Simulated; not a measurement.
# The perfect Rh wire along [100], 9 atoms a period

Aim: is the Rh wire along [100], 9 atoms a period a metal or a semiconductor?

Main program and level: unnamed code; DFT PBE, plane waves, PAW; relaxation of a wire's period; PAW set soft_1, in the first sound run; inputs show where later runs differ.

## (1) The structure

The cell holds 9 atoms: 9 Rh. Cell: a = 10.630 Å, b = 10.630 Å, c = 3.830 Å, α = 90.0°, β = 90.0°, γ = 90.0°. Vacuum lies along a and b. The structure's axis is c.

Structure file:

```cif
data_structure
_symmetry_space_group_name_H-M 'P 1'
_symmetry_Int_Tables_number 1
_cell_length_a 10.6300
_cell_length_b 10.6300
_cell_length_c 3.8300
_cell_angle_alpha 90.000
_cell_angle_beta 90.000
_cell_angle_gamma 90.000
_cell_volume 432.78
loop_
_atom_site_label
_atom_site_type_symbol
_atom_site_fract_x
_atom_site_fract_y
_atom_site_fract_z
_atom_site_occupancy
Rh1 Rh 0.31985 0.31985 0.00000 1
Rh2 Rh 0.31985 0.68015 0.00000 1
Rh3 Rh 0.50000 0.50000 0.00000 1
Rh4 Rh 0.68015 0.31985 0.00000 1
Rh5 Rh 0.68015 0.68015 0.00000 1
Rh6 Rh 0.31985 0.50000 0.50000 1
Rh7 Rh 0.50000 0.31985 0.50000 1
Rh8 Rh 0.50000 0.68015 0.50000 1
Rh9 Rh 0.68015 0.50000 0.50000 1
```

## (2) Relaxation of atoms and period

Band widths follow the bond lengths, so the wire is relaxed first. The atoms and the third cell vector are free; the box across stays fixed as vacuum. A Fermi-Dirac smearing is set since the result may be a metal. The pressure printed is a third of the stress's trace over the whole box, vacuum included; only the stress along the axis is relaxed.

The input, input.yaml:

```yaml
crystal:
  lattice:
    - [10.63, 0.0, 0.0]
    - [0.0, 10.63, 0.0]
    - [0.0, 0.0, 3.83]
  atoms:
    - { symbol: Rh, position: [0.319849483, 0.319849483, 0.0] }
    - { symbol: Rh, position: [0.319849483, 0.680150517, 0.0] }
    - { symbol: Rh, position: [0.5, 0.5, 0.0] }
    - { symbol: Rh, position: [0.680150517, 0.319849483, 0.0] }
    - { symbol: Rh, position: [0.680150517, 0.680150517, 0.0] }
    - { symbol: Rh, position: [0.319849483, 0.5, 0.5] }
    - { symbol: Rh, position: [0.5, 0.319849483, 0.5] }
    - { symbol: Rh, position: [0.5, 0.680150517, 0.5] }
    - { symbol: Rh, position: [0.680150517, 0.5, 0.5] }
kpoints:
  mp_grid: { grid: [1, 1, 21] }
scf:
  occupations: { method: fermi_dirac, width: 0.05 }
hamiltonian:
  xc: pbe
  pseudopotentials: { kind: paw, paw: { folder: soft_1 } }
relax:
  cell: { fix: [a, b, alpha, beta, gamma] }
  max_steps: 45
  f_tol: 0.03
```

Run with:

```console
$ dft run input.yaml --threads 4 --pin off --max-ram 16384MiB --backend cpu --events-out ev --progress --plain --runs-dir out
```

Numbers of over 12 decimals in the logs are rounded to 6 here.

The log of the run:

```text
Engine: dft, aarch64-unknown-linux-gnu
Pseudopotentials: kind: paw
Pseudopotential: Rh, paw, valence charge 17, recommended cutoff 420 eV (normal), soft_1/Rh.paw
Functional definition: PBE
  parameter kappa = 0.804
  parameter beta = 0.066725
  exchange = pbe_x(kappa = kappa, mu = beta*pi^2/3)
  correlation = pbe_c(beta = beta)
Crystal: 9 atoms, lattice volume = 432.778 Å³
Basis set: ecut = 420 eV, 8457 PW (Γ), exchange–correlation on 144×144×54 points (8 copies of the dense FFT grid, shifted against one another)
Bands: 92, of which v1, the nominal top of the filled ones, is band 77 counted from 1 (76 counted from 0)
Symmetry: 16 space group operations
Space group: P4/mmm (ITA 123), of the structure as read, at distance tolerance 7.6e-5 Å
k-points: 11 of 21
Non-local potential: Rh, projectors of the file, l = 0: 3, l = 1: 2, l = 2: 2, l = 3: 1
PAW form: soft (Blöchl's): semilocal exchange-correlation on the pseudo side does not see the compensation charge
PAW one-centre angular grid: Rh, 590 points (default); XC on 64 Gauss nodes
Initial density: superposition of atomic densities (neutral atoms: chi_scale 0, normalization atom)
Initial wavefunctions: pseudopotential atomic-orbital guess
Functional: x = pbe(κ = 0.804, μ = 0.219515), c = pbe(β = 0.066725)
SCF iter   1: F=—  HF=-57617.012463 eV  |F-HF|=—  |Δ(HF+E_count)|=         —  Δρ=4.55e-2  dr2=1.61e1  ethr=3.10e-3  ⟨swp⟩=7.1  Hψ=3699  notcnv=0
preconditioner: auto → LDOS  [metal: Δε(μ)=0.021 eV  Ē_g=4.128 eV  σ=0.050 eV  W_gap=0.11  n_scr=86 (ndim 8)  ℏωp=16.1 eV  f_vac=0.538  D(μ)=21.67/eV (n_scr^D=202)  β→1.0]
SCF iter   2: F=—  HF=-57620.644663 eV  |F-HF|=—  |Δ(HF+E_count)|=    3.63e0  Δρ=6.31e-2  dr2=2.89e1  ethr=3.10e-3  ⟨swp⟩=3.5  Hψ=2751  notcnv=0  defer=26
SCF iter   3: F=—  HF=-57613.370418 eV  |F-HF|=—  |Δ(HF+E_count)|=    7.27e0  Δρ=1.78e-2  dr2=1.70e0  ethr=3.10e-3  ⟨swp⟩=3.0  Hψ=2297  notcnv=0  defer=26
SCF iter   4: F=—  HF=-57612.922074 eV  |F-HF|=—  |Δ(HF+E_count)|=   4.48e-1  Δρ=4.48e-3  dr2=9.40e-2  ethr=1.11e-3  ⟨swp⟩=2.3  Hψ=1822  notcnv=0  defer=26
SCF iter   5: F=—  HF=-57612.914278 eV  |F-HF|=—  |Δ(HF+E_count)|=   7.80e-3  Δρ=3.05e-3  dr2=3.52e-2  ethr=6.15e-5  ⟨swp⟩=2.0  Hψ=1627  notcnv=0  defer=26
SCF iter   6: F=—  HF=-57612.909164 eV  |F-HF|=—  |Δ(HF+E_count)|=   5.11e-3  Δρ=7.35e-4  dr2=3.87e-3  ethr=2.30e-5  ⟨swp⟩=1.9  Hψ=1017  notcnv=0  defer=26
SCF iter   7: F=—  HF=-57612.909213 eV  |F-HF|=—  |Δ(HF+E_count)|=   4.89e-5  Δρ=3.30e-4  dr2=7.20e-4  ethr=2.53e-6  ⟨swp⟩=2.1  Hψ=1286  notcnv=0  defer=26
SCF iter   8: F=—  HF=-57612.909269 eV  |F-HF|=—  |Δ(HF+E_count)|=   5.56e-5  Δρ=1.48e-4  dr2=1.63e-4  ethr=4.71e-7  ⟨swp⟩=1.6  Hψ=1066  notcnv=0  defer=26
SCF iter   9: F=—  HF=-57612.909264 eV  |F-HF|=—  |Δ(HF+E_count)|=   4.43e-6  Δρ=6.83e-5  dr2=3.00e-5  ethr=1.07e-7  ⟨swp⟩=1.9  Hψ=1027  notcnv=0  defer=26
SCF iter  10: F=—  HF=-57612.909072 eV  |F-HF|=—  |Δ(HF+E_count)|=   1.92e-4  Δρ=1.91e-5  dr2=1.78e-6  ethr=1.96e-8  ⟨swp⟩=2.0  Hψ=1427  notcnv=0  defer=26
SCF iter  11: F=—  HF=-57612.909073 eV  |F-HF|=—  |Δ(HF+E_count)|=   6.59e-7  Δρ=6.64e-6  dr2=1.62e-7  ethr=1.17e-9  ⟨swp⟩=2.0  Hψ=1322  notcnv=0  defer=26
SCF iter  12: F=-57612.909073 eV  HF=-57612.909073 eV  |F-HF|=5.54e-9  |Δ(HF+E_count)|=   1.41e-7  Δρ=2.12e-6  dr2=1.98e-8  ethr=6.54e-11  ⟨swp⟩=4.6  Hψ=3303  notcnv=0
SCF 1 converged in 12 iterations: F = -57612.909073 eV  dr2 = 1.98e-8
  greatest PAW one-centre occupation: 1.000 electrons in one spin orbital (limit 2), on the Rh atom at site 2 (counted from 0), in its partial waves of l = 0
relax step   1: F+E_penalty+E_count = -57612.90907291 eV  Δ(F+E_penalty+E_count) = +0.000e0 eV  max|allowed force component| = 1.294e0 eV/Å  Δτ_max = 0.0000 Å  P = -5.340 GPa  Ω = 432.778 Å³  fix = [a, b, alpha, beta, gamma]  reactions: a -3.964, b -3.964 GPa  (12 SCF iters, dr2 threshold 1.00e-7 eV, accepted)
Crystal: 9 atoms, lattice volume = 411.691 Å³
Basis set: ecut = 420 eV, 8033 PW (Γ), exchange–correlation on 144×144×54 points (8 copies of the dense FFT grid, shifted against one another)
Initial density: handed on by an earlier stage of this run
Initial wavefunctions: those handed on with the density
iter 1 solved again at ethr=2.11e-3 eV; its pass at ethr=3.10e-3 eV (dr2=3.23e0 eV) is discarded
SCF iter   1: F=—  HF=-57614.156760 eV  |F-HF|=—  |Δ(HF+E_count)|=         —  Δρ=1.87e-2  dr2=3.24e0  ethr=2.11e-3  ⟨swp⟩=1.1  Hψ=4792  notcnv=0
preconditioner: auto → LDOS  [metal: Δε(μ)=0.060 eV  Ē_g=4.419 eV  σ=0.050 eV  W_gap=0.28  n_scr=86 (ndim 8)  ℏωp=16.5 eV  f_vac=0.572  D(μ)=13.55/eV (n_scr^D=106)  β→1.0]
SCF iter   2: F=—  HF=-57613.949225 eV  |F-HF|=—  |Δ(HF+E_count)|=   2.08e-1  Δρ=7.41e-3  dr2=1.81e-1  ethr=2.11e-3  ⟨swp⟩=2.1  Hψ=1192  notcnv=0
SCF iter   3: F=—  HF=-57613.991431 eV  |F-HF|=—  |Δ(HF+E_count)|=   4.22e-2  Δρ=4.76e-3  dr2=2.78e-1  ethr=1.18e-4  ⟨swp⟩=3.1  Hψ=2527  notcnv=0  defer=21
SCF iter   4: F=—  HF=-57613.947955 eV  |F-HF|=—  |Δ(HF+E_count)|=   4.35e-2  Δρ=1.63e-3  dr2=1.43e-2  ethr=1.18e-4  ⟨swp⟩=2.1  Hψ=1884  notcnv=0  defer=21
SCF iter   5: F=—  HF=-57613.945182 eV  |F-HF|=—  |Δ(HF+E_count)|=   2.77e-3  Δρ=3.05e-4  dr2=5.21e-4  ethr=9.38e-6  ⟨swp⟩=2.6  Hψ=2006  notcnv=0  defer=21
SCF iter   6: F=—  HF=-57613.944853 eV  |F-HF|=—  |Δ(HF+E_count)|=   3.29e-4  Δρ=9.62e-5  dr2=3.99e-5  ethr=3.41e-7  ⟨swp⟩=3.0  Hψ=1872  notcnv=0  defer=21
SCF iter   7: F=—  HF=-57613.944855 eV  |F-HF|=—  |Δ(HF+E_count)|=   2.04e-6  Δρ=2.59e-5  dr2=2.72e-6  ethr=2.61e-8  ⟨swp⟩=2.0  Hψ=1425  notcnv=0  defer=21
SCF iter   8: F=-57613.944855 eV  HF=-57613.944855 eV  |F-HF|=2.24e-7  |Δ(HF+E_count)|=   4.59e-7  Δρ=7.59e-6  dr2=3.32e-7  ethr=5.88e-10  ⟨swp⟩=5.0  Hψ=3657  notcnv=0
SCF 2 converged in 8 iterations: F = -57613.944855 eV  dr2 = 3.32e-7
relax step   2: F+E_penalty+E_count = -57613.94485503 eV  Δ(F+E_penalty+E_count) = -1.036e0 eV  max|allowed force component| = 8.088e-1 eV/Å  Δτ_max = 0.1863 Å  P = +1.491 GPa  Ω = 411.691 Å³  energy of the carried Pulay correction = +3.597e-3 eV  fix = [a, b, alpha, beta, gamma]  reactions: a +2.398, b +2.398 GPa  (8 SCF iters, dr2 threshold 9.00e-7 eV, accepted)
Crystal: 9 atoms, lattice volume = 394.526 Å³
Basis set: ecut = 420 eV, 7711 PW (Γ), exchange–correlation on 144×144×54 points (8 copies of the dense FFT grid, shifted against one another)
iter 1 solved again at ethr=5.26e-4 eV; its pass at ethr=3.10e-3 eV (dr2=8.04e-1 eV) is discarded
SCF iter   1: F=—  HF=-57614.295721 eV  |F-HF|=—  |Δ(HF+E_count)|=         —  Δρ=1.17e-2  dr2=8.04e-1  ethr=5.26e-4  ⟨swp⟩=1.7  Hψ=4821  notcnv=0
[...]
relax step  10: F+E_penalty+E_count = -57614.55689921 eV  Δ(F+E_penalty+E_count) = -2.652e-1 eV  max|allowed force component| = 4.452e-1 eV/Å  Δτ_max = 0.0827 Å  P = +0.244 GPa  Ω = 352.741 Å³  energy of the carried Pulay correction = +1.468e-2 eV  fix = [a, b, alpha, beta, gamma]  reactions: a +1.502, b +1.502 GPa  (9 SCF iters, dr2 threshold 5.28e-7 eV, accepted)
relax step  11: F+E_penalty+E_count = -57615.44673180 eV  Δ(F+E_penalty+E_count) = -8.898e-1 eV  max|allowed force component| = 5.715e-1 eV/Å  Δτ_max = 0.1187 Å  P = -0.447 GPa  Ω = 331.502 Å³  energy of the carried Pulay correction = +1.909e-2 eV  fix = [a, b, alpha, beta, gamma]  reactions: a +2.115, b +2.115 GPa  (8 SCF iters, dr2 threshold 9.00e-7 eV, accepted)
relax step  12: F+E_penalty+E_count = -57616.54584127 eV  Δ(F+E_penalty+E_count) = -1.099e0 eV  max|allowed force component| = 5.849e-1 eV/Å  Δτ_max = 0.1099 Å  P = -0.053 GPa  Ω = 310.400 Å³  energy of the carried Pulay correction = +2.373e-2 eV  fix = [a, b, alpha, beta, gamma]  reactions: a +2.060, b +2.060 GPa  (8 SCF iters, dr2 threshold 9.00e-7 eV, accepted)
relax step  13: F+E_penalty+E_count = -57616.80979793 eV  Δ(F+E_penalty+E_count) = -2.640e-1 eV  max|allowed force component| = 1.282e-1 eV/Å  Δτ_max = 0.1445 Å  P = +1.966 GPa  Ω = 289.260 Å³  energy of the carried Pulay correction = +2.865e-2 eV  fix = [a, b, alpha, beta, gamma]  reactions: a -0.041, b -0.041 GPa  (8 SCF iters, dr2 threshold 9.00e-7 eV, accepted)
relax step  14: F+E_penalty+E_count = -57616.94673459 eV  Δ(F+E_penalty+E_count) = -1.369e-1 eV  max|allowed force component| = 1.083e-1 eV/Å  Δτ_max = 0.0251 Å  P = -0.214 GPa  Ω = 296.542 Å³  energy of the carried Pulay correction = +2.692e-2 eV  fix = [a, b, alpha, beta, gamma]  reactions: a -0.481, b -0.481 GPa  (6 SCF iters, dr2 threshold 9.00e-7 eV, accepted)
relax step  15: F+E_penalty+E_count = -57616.94947973 eV  Δ(F+E_penalty+E_count) = -2.745e-3 eV  max|allowed force component| = 2.606e-2 eV/Å  Δτ_max = 0.0086 Å  P = -0.167 GPa  Ω = 297.185 Å³  energy of the carried Pulay correction = +2.677e-2 eV  fix = [a, b, alpha, beta, gamma]  reactions: a -0.276, b -0.276 GPa  (5 SCF iters, dr2 threshold 7.33e-7 eV, accepted)
relax step  16: F+E_penalty+E_count = -57616.94961288 eV  Δ(F+E_penalty+E_count) = -1.331e-4 eV  max|allowed force component| = 2.997e-3 eV/Å  Δτ_max = 0.0024 Å  P = -0.174 GPa  Ω = 297.264 Å³  energy of the carried Pulay correction = +2.675e-2 eV  fix = [a, b, alpha, beta, gamma]  reactions: a -0.267, b -0.267 GPa  (7 SCF iters, dr2 threshold 6.34e-9 eV, accepted)
Basis set: ecut = 420 eV, 5861 PW (Γ), exchange–correlation on 144×144×36 points (8 copies of the dense FFT grid, shifted against one another)
Initial wavefunctions: pseudopotential atomic-orbital guess (no wavefunctions were taken with the density)
iter 1 solved again at ethr=4.91e-7 eV; its pass at ethr=3.10e-3 eV (dr2=7.51e-4 eV) is discarded
SCF iter   1: F=—  HF=-57616.935173 eV  |F-HF|=—  |Δ(HF+E_count)|=         —  Δρ=3.73e-4  dr2=6.46e-5  ethr=4.91e-7  ⟨swp⟩=4.5  Hψ=6963  notcnv=0
SCF iter   2: F=—  HF=-57616.935114 eV  |F-HF|=—  |Δ(HF+E_count)|=   5.88e-5  Δρ=1.21e-4  dr2=2.67e-5  ethr=4.22e-8  ⟨swp⟩=2.0  Hψ=1858  notcnv=0
SCF iter   3: F=—  HF=-57616.935114 eV  |F-HF|=—  |Δ(HF+E_count)|=   3.27e-7  Δρ=4.67e-5  dr2=6.87e-6  ethr=1.74e-8  ⟨swp⟩=2.2  Hψ=1862  notcnv=0
SCF iter   4: F=—  HF=-57616.935653 eV  |F-HF|=—  |Δ(HF+E_count)|=   5.39e-4  Δρ=1.19e-5  dr2=4.20e-7  ethr=4.49e-9  ⟨swp⟩=3.5  Hψ=2172  notcnv=0
SCF iter   5: F=—  HF=-57616.935653 eV  |F-HF|=—  |Δ(HF+E_count)|=   5.47e-8  Δρ=3.06e-6  dr2=1.50e-8  ethr=2.74e-10  ⟨swp⟩=2.2  Hψ=1546  notcnv=0
SCF iter   6: F=—  HF=-57616.935653 eV  |F-HF|=—  |Δ(HF+E_count)|=   7.63e-9  Δρ=8.77e-7  dr2=1.85e-9  ethr=9.78e-12  ⟨swp⟩=2.0  Hψ=1872  notcnv=0
SCF iter   7: F=—  HF=-57616.935653 eV  |F-HF|=—  |Δ(HF+E_count)|=  6.18e-10  Δρ=1.88e-7  dr2=2.48e-10  ethr=1.21e-12  ⟨swp⟩=2.0  Hψ=1462  notcnv=0
SCF iter   8: F=-57616.935653 eV  HF=-57616.935653 eV  |F-HF|=2.91e-11  |Δ(HF+E_count)|=  3.64e-11  Δρ=5.43e-8  dr2=1.11e-11  ethr=1.00e-12  ⟨swp⟩=4.7  Hψ=3283  notcnv=0
SCF 17 converged in 8 iterations: F = -57616.935653 eV  dr2 = 1.11e-11
relax step  17: F+E_penalty+E_count = -57616.93565292 eV  Δ(F+E_penalty+E_count) = +1.396e-2 eV  max|allowed force component| = 5.083e-3 eV/Å  Δτ_max = 0.0000 Å  P = -0.165 GPa  Ω = 297.264 Å³  fix = [a, b, alpha, beta, gamma]  reactions: a -0.255, b -0.255 GPa  stress off target by 1.43e-2 GPa on what of the cell is left free  SCF on the basis re-selected at this cell (its energy is not comparable with the rows above)  (8 SCF iters)
basis re-selected at this cell: Δ(F+E_penalty+E_count) = +1.396e-2 eV, ΔP = +0.009 GPa vs the last step (what re-selecting the basis moved, of the pressure what is left beyond the Pulay correction that the steps carried, after the strain that the cell walked since its last selection, with what the two solves' SCF thresholds leave and, on support functions, any second-order correction that the steps lacked; it is no measure of the basis error at this ecutwfc). The dense FFT grid was sized anew with the basis: this SCF ran on 72×72×18 points, the steps before it on 72×72×27, so part of this shift can come from that change (see relax.cell in the input reference). [rest of the remark cut]
SCF converged after 8 iterations
Free energy (F): -57616.935653 eV
Harris-Foulkes:  -57616.935653 eV  (|F-HF|=2.91e-11)
Internal energy: -57616.854646 eV  (E = F + TS)
E sigma→0 (E₀):  -57616.895150 eV
Entropy (-TS):   -0.081007 eV (-9.001 meV/atom)
Fermi energy:    6.621345 eV
--- Per-component energies (eV) ---
  E_band       = -3100.493191
  E_kinetic    = 4829.650613
  E_local      = -59630.621363  (includes V_loc(G=0)·N_el)
  E_nonlocal   = 2700.980862
  E_hartree    = 26936.034146
  E_xc         = -1803.968833
  E_vxc        = -2261.804105  (∫ρ·V_xc dr)
  E_paw        = -32436.680663  (= ΣΔE_a)
  E_vpaw       = -2610.767532  (= ΣTr[D̂ρ^β])
  E_aug_tail   = 0.000425  (compensation charges beyond the density's cutoff)
  E_ewald      = 1787.750166
  E_smearing   = -0.081007  (= −TS)
  E_closure    = 0.000000  (closes the sum)
  Σ components = -57616.935653   (vs F -57616.935653, Δ=0.00e0)
--- Forces (eV/Å), atoms counted from 1 ---
  atom   1  Rh    -0.00030099    -0.00030099     0.00000000
  atom   2  Rh    -0.00030099     0.00030099     0.00000000
  atom   3  Rh     0.00000000     0.00000000     0.00000000
  atom   4  Rh     0.00030099    -0.00030099     0.00000000
  atom   5  Rh     0.00030099     0.00030099     0.00000000
  atom   6  Rh    -0.00508255     0.00000000     0.00000000
  atom   7  Rh     0.00000000    -0.00508255     0.00000000
  atom   8  Rh     0.00000000     0.00508255     0.00000000
  atom   9  Rh     0.00508255     0.00000000     0.00000000
  max |Σ_I F_I| component: 8.67e-19 eV/Å
--- Stress (GPa, compression-positive) ---
       -0.255047       0.000000       0.000000
        0.000000      -0.255047       0.000000
        0.000000       0.000000       0.014325
  P = ⅓ Tr σ = -0.1653 GPa (-1.653 kbar)
--- Relaxed structure (16 steps of the walk, 16 accepted, 1 SCFs on fresh bases) ---
  F+E_penalty+E_count = -57616.93565292 eV   max|allowed force component| = 5.083e-3 eV/Å   (the final SCF, on the basis selected at the relaxed cell)
  cell:  # Å, volume = 297.2637 Å³
    - [10.63, 0.0, 0.0]
    - [0.0, 10.63, 0.0]
    - [0.0, 0.0, 2.630724]
  atoms:
    - { symbol: Rh, position: [0.289727, 0.289727, 0.0] }
    - { symbol: Rh, position: [0.289727, 0.710273, 0.0] }
    - { symbol: Rh, position: [0.500000, 0.500000, 0.0] }
    - { symbol: Rh, position: [0.710273, 0.289727, 0.0] }
    - { symbol: Rh, position: [0.710273, 0.710273, 0.0] }
    - { symbol: Rh, position: [0.287144, 0.500000, 0.500000] }
    - { symbol: Rh, position: [0.500000, 0.287144, 0.500000] }
    - { symbol: Rh, position: [0.500000, 0.712856, 0.500000] }
    - { symbol: Rh, position: [0.712856, 0.500000, 0.500000] }
```

Elapsed: 2.3 min, on 4 threads of Arm Neoverse V1, shared host; peak memory 1.2 GiB.

(Continued in part 2 of 2.)

[Logs are printed without paths, hosts, clocks, repeated set-up lines and the standing remarks that a program may print on its own settings, such as how far it seeks lower states.]

[Hosts, paths, dates, database ids (printed as entryN), source tags and the programs' standing remarks are cut or masked in the printed files.]
